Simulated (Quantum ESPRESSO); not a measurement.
# LuInN2 (invented, started as alpha-NaFeO2): band edges, effective masses and transport, part 4 of 8

Wanted: the gap, valleys, effective masses and constant-relaxation-time transport of LuInN2 (invented, started as alpha-NaFeO2).

Quantum ESPRESSO 7.5; DFT PBE, scalar-relativistic, plane waves, SSSP efficiency pseudopotentials.

So far, gap on the ground-state mesh (eV): step 2 (a first look on a coarse mesh) 1.82; step 3 (relaxation) 1.21. The relaxed cell has a = 3.387, c = 16.082 Å (conventional setting).

### 5. Bands over the whole zone

Transport needs the bands over the whole zone. They are solved at fixed density on 12×12×12 points, with empty bands.

File nscf.in:

```
 &control
  verbosity = 'high'
    calculation='nscf',
    prefix='x',
    outdir='./tmp',
    pseudo_dir='./pseudo',
 /
 &system
  nbnd = 34
    ibrav=0,
    nat=4,
    ntyp=3,
    ecutwfc=60.0,
    ecutrho=480.0,
    occupations='fixed',
 /
 &electrons
  diago_full_acc = .true.
  diago_thr_init = 1.0d-9
    conv_thr=1.0d-12,
    mixing_beta=0.7,
    electron_maxstep=100,
 /
ATOMIC_SPECIES
 In    114.8180  In.upf
 Lu    174.9668  Lu.upf
 N      14.0070  N.upf
CELL_PARAMETERS angstrom
     1.693300925    0.977627745    5.360695482
    -1.693300925    0.977627745    5.360695482
     0.000000000   -1.955255490    5.360695482
ATOMIC_POSITIONS crystal
 In     0.000000000   0.000000000   0.000000000
 Lu     0.500000000   0.500000000   0.500000000
 N      0.248737837   0.248737837   0.248737837
 N      0.751262163   0.751262163   0.751262163
K_POINTS automatic
 12 12 12 0 0 0
```

Started as:

```console
> OMP_NUM_THREADS=1 mpirun -n 4 pw.x -nk 4 -in nscf.in > nscf.out
```

What it wrote:

```text
[banner, memory and clock lines left out]
Program PWSCF v.7.5

     file In.upf: wavefunction(s)  5S renormalized
     file Lu.upf: wavefunction(s)  6S 0P 5D 0D 0F renormalized

     Atomic positions and unit cell read from directory:
     ./tmp/x.save/

     Message from routine setup:
     using ibrav=0 with symmetry is DISCOURAGED, use correct ibrav instead

     G-vector sticks info

     bravais-lattice index     =            0
     lattice parameter (alat)  =      10.7830  a.u.
     unit-cell volume          =     359.3161 (a.u.)^3
     number of atoms/cell      =            4
     number of atomic types    =            3
     number of electrons       =        48.00
     number of Kohn-Sham states=           34
     kinetic-energy cutoff     =      60.0000  Ry
     charge density cutoff     =     480.0000  Ry
     Exchange-correlation= PBE
                           (   1   4   3   4   0   0   0)

     celldm(1)=  10.783050  celldm(2)=   0.000000  celldm(3)=   0.000000
     celldm(4)=   0.000000  celldm(5)=   0.000000  celldm(6)=   0.000000

     crystal axes: (cart. coord. in units of alat)
               a(1) = (   0.296750   0.171329   0.939460 )
               a(2) = (  -0.296750   0.171329   0.939460 )
               a(3) = (   0.000000  -0.342658   0.939460 )

     reciprocal axes: (cart. coord. in units 2 pi/alat)
               b(1) = (  1.684917  0.972787  0.354814 )
               b(2) = ( -1.684917  0.972787  0.354814 )
               b(3) = (  0.000000 -1.945575  0.354814 )

     PseudoPot. # 1 for In read from file:
     ./pseudo/In.upf
     Pseudo is Ultrasoft + core correction, Zval = 13.0
     Using radial grid of 1241 points,  6 beta functions with:
                l(1) =   0
                l(2) =   0
                l(3) =   1
                l(4) =   1
                l(5) =   2
                l(6) =   2
     Q(r) pseudized with 0 coefficients

     PseudoPot. # 2 for Lu read from file:
     ./pseudo/Lu.upf
     Pseudo is Projector augmented-wave + core cor, Zval = 25.0
     Shape of augmentation charge: BESSEL
     Using radial grid of 1118 points,  8 beta functions with:
                l(1) =   0
                l(2) =   0
                l(3) =   1
                l(4) =   1
                l(5) =   2
                l(6) =   2
                l(7) =   3
                l(8) =   3
     Q(r) pseudized with 0 coefficients

     PseudoPot. # 3 for N  read from file:
     ./pseudo/N.upf
     Pseudo is Ultrasoft + core correction, Zval =  5.0
     Using radial grid of 1085 points,  4 beta functions with:
                l(1) =   0
                l(2) =   0
                l(3) =   1
                l(4) =   1
     Q(r) pseudized with 0 coefficients

     atomic species   valence    mass     pseudopotential
     In               13.00   114.81800     In( 1.00)
     Lu               25.00   174.96680     Lu( 1.00)
     N                 5.00    14.00700     N ( 1.00)

     12 Sym. Ops., with inversion, found

   Cartesian axes

     site n.     atom                  positions (alat units)
         1        In     tau(   1) = (   0.0000000   0.0000000   0.0000000  )
         2        Lu     tau(   2) = (   0.0000000   0.0000000   1.4091904  )
         3        N      tau(   3) = (  -0.0000000   0.0000000   0.7010379  )
         4        N      tau(   4) = (   0.0000000  -0.0000000   2.1173428  )

   Crystallographic axes

     site n.     atom                  positions (cryst. coord.)
         1        In     tau(   1) = (  0.0000000  0.0000000  0.0000000  )
         2        Lu     tau(   2) = (  0.5000000  0.5000000  0.5000000  )
         3        N      tau(   3) = (  0.2487378  0.2487378  0.2487378  )
         4        N      tau(   4) = (  0.7512622  0.7512622  0.7512622  )

     number of k points=   189
                       cart. coord. in units 2pi/alat
        k(    1) = (   0.0000000   0.0000000   0.0000000), wk =   0.0011574
        k(    2) = (   0.0000000  -0.1621312   0.0295678), wk =   0.0069444
        k(    3) = (   0.0000000  -0.3242625   0.0591356), wk =   0.0069444
        k(    4) = (   0.0000000  -0.4863937   0.0887034), wk =   0.0069444
        k(    5) = (   0.0000000  -0.6485250   0.1182712), wk =   0.0069444
        k(    6) = (   0.0000000  -0.8106562   0.1478390), wk =   0.0069444
        [...]

                       cryst. coord.
        k(    1) = (   0.0000000   0.0000000   0.0000000), wk =   0.0011574
        k(    2) = (  -0.0000000  -0.0000000   0.0833333), wk =   0.0069444
        k(    3) = (  -0.0000000  -0.0000000   0.1666667), wk =   0.0069444
        k(    4) = (  -0.0000000  -0.0000000   0.2500000), wk =   0.0069444
        k(    5) = (  -0.0000000  -0.0000000   0.3333333), wk =   0.0069444
        k(    6) = (   0.0000000   0.0000000   0.4166667), wk =   0.0069444
        [...]

     Dense  grid:    63923 G-vectors     FFT dimensions: (  75,  75,  75)

     Smooth grid:    22597 G-vectors     FFT dimensions: (  54,  54,  54)

     Dynamical RAM for                 wfc:       1.46 MB

     Dynamical RAM for     wfc (w. buffer):       1.46 MB

     Dynamical RAM for           str. fact:       2.93 MB

     Dynamical RAM for           local pot:       0.00 MB

     Dynamical RAM for          nlocal pot:       2.84 MB

     Dynamical RAM for                qrad:      12.65 MB

     Dynamical RAM for          rho,v,vnew:      12.58 MB

     Dynamical RAM for           G-vectors:       3.83 MB

     Dynamical RAM for          h,s,v(r/c):       0.21 MB

     Dynamical RAM for          <psi|beta>:       0.03 MB

     Dynamical RAM for                 psi:       2.93 MB

     Dynamical RAM for                hpsi:       2.93 MB

     Dynamical RAM for                spsi:       2.93 MB

     Dynamical RAM for      wfcinit/wfcrot:       2.95 MB

     Dynamical RAM for           addusdens:     136.55 MB

     The potential is recalculated from file :
     ./tmp/x.save/charge-density

     Starting wfcs are   49 randomized atomic wfcs
     Checking if some PAW data can be deallocated...
       PAW data deallocated on    3 nodes for type:  2

     Band Structure Calculation
     Davidson diagonalization with overlap

     Computing kpt #:     1  of    48 on this pool

     Computing kpt #:     2  of    48 on this pool

     Computing kpt #:     3  of    48 on this pool

     Computing kpt #:     4  of    48 on this pool

     Computing kpt #:     5  of    48 on this pool

     Computing kpt #:     6  of    48 on this pool

     Computing kpt #:     7  of    48 on this pool

     Computing kpt #:     8  of    48 on this pool

     Computing kpt #:     9  of    48 on this pool

     Computing kpt #:    10  of    48 on this pool

     Computing kpt #:    11  of    48 on this pool

     Computing kpt #:    12  of    48 on this pool

     Computing kpt #:    13  of    48 on this pool

     Computing kpt #:    14  of    48 on this pool

     Computing kpt #:    15  of    48 on this pool

     Computing kpt #:    16  of    48 on this pool

[...]
Computing kpt #:    41  of    48 on this pool

     Computing kpt #:    42  of    48 on this pool

     Computing kpt #:    43  of    48 on this pool

     Computing kpt #:    44  of    48 on this pool

     Computing kpt #:    45  of    48 on this pool

     Computing kpt #:    46  of    48 on this pool

     Computing kpt #:    47  of    48 on this pool

     Computing kpt #:    48  of    48 on this pool

     ethr =  1.00E-09,  avg # of iterations = 42.1

     End of band structure calculation

          k = 0.0000 0.0000 0.0000 (  2827 PWs)   bands (ev):

   -39.9187 -10.8397 -10.4030 -10.4030   0.1313   0.8504   0.9030   0.9030
     1.0600   1.0600   2.2960   8.8613  11.2985  11.3180  11.3180  11.4323
    11.4956  11.4956  11.5665  12.8773  12.8773  14.3677  14.3677  14.5290
    15.9048  19.0411  19.4788  19.4788  19.7917  23.1033  23.1033  24.3830
    24.3830  24.5564

          k = 0.0000-0.1621 0.0296 (  2823 PWs)   bands (ev):

   -39.9168 -10.8302 -10.4461 -10.4116   0.2315   0.8355   0.8643   0.9219
     1.0179   1.0568   2.3947   8.9690  11.2991  11.3058  11.3236  11.4349
    11.4939  11.4946  11.5526  12.5744  12.8783  13.8236  14.2975  14.5945
    16.5007  18.8157  19.6151  19.6333  20.0024  22.7855  23.0189  24.0611
    24.6658  24.8137

          k = 0.0000-0.3243 0.0591 (  2809 PWs)   bands (ev):

   -39.9115 -10.8041 -10.5615 -10.4352   0.4376   0.7158   0.8964   0.9708
     0.9811   1.0513   2.6021   9.2200  11.2465  11.3330  11.3399  11.4394
    11.4891  11.4974  11.5204  12.0544  12.8242  12.9707  14.1790  14.5035
    17.2239  18.6450  19.7343  20.0548  20.5873  22.1957  22.9287  24.1531
    24.8586  25.2312

          k = 0.0000-0.4864 0.0887 (  2827 PWs)   bands (ev):

   -39.9044 -10.7702 -10.7116 -10.4670   0.3358   0.8962   0.9906   0.9992
     1.0069   1.0759   2.8349   9.4172  11.1322  11.3656  11.3906  11.4322
    11.4784  11.4918  11.5307  11.7356  12.2112  12.6329  14.0316  14.1587
    17.6903  18.2607  20.3261  20.6612  21.4142  21.8344  22.9108  24.3595
    24.8844  25.6827

     [... levels at further points cut ...]
          k =-0.0000 0.0000-0.5322 (  2796 PWs)   bands (ev):

   -39.9186 -10.8505 -10.4034 -10.4034   0.7471   0.9062   0.9062   1.0635
     1.0635   1.1038   1.2048  10.0422  11.3418  11.3418  11.4269  11.4645
    11.4981  11.4981  11.5665  11.9758  12.6214  12.6214  14.7040  14.7040
    17.6002  18.4122  19.3393  19.3393  20.3398  22.0147  22.0147  23.9761
    27.4769  27.4769

     highest occupied, lowest unoccupied level (ev):    14.7040   15.9048

     XML data file, pseudopotentials, collected wavefunctions
```

It took 87 s on 4 MPI ranks of Intel Xeon 6975P-C (Granite Rapids), shared host; peak memory 0.23 GiB.

This step gave:

```yaml
gap_on_the_band_mesh: 1.201 eV
```

(Continued in part 5 of 8.)

[Launcher and loader lines and one remark on files are left out of these logs.]

[Logs are printed without paths, hosts, clocks, repeated set-up lines and the standing remarks that a program may print on its own settings, such as how far it seeks lower states.]

[Hosts, paths, dates, database ids (printed as entryN), source tags and the programs' standing remarks are cut or masked in the printed files.]
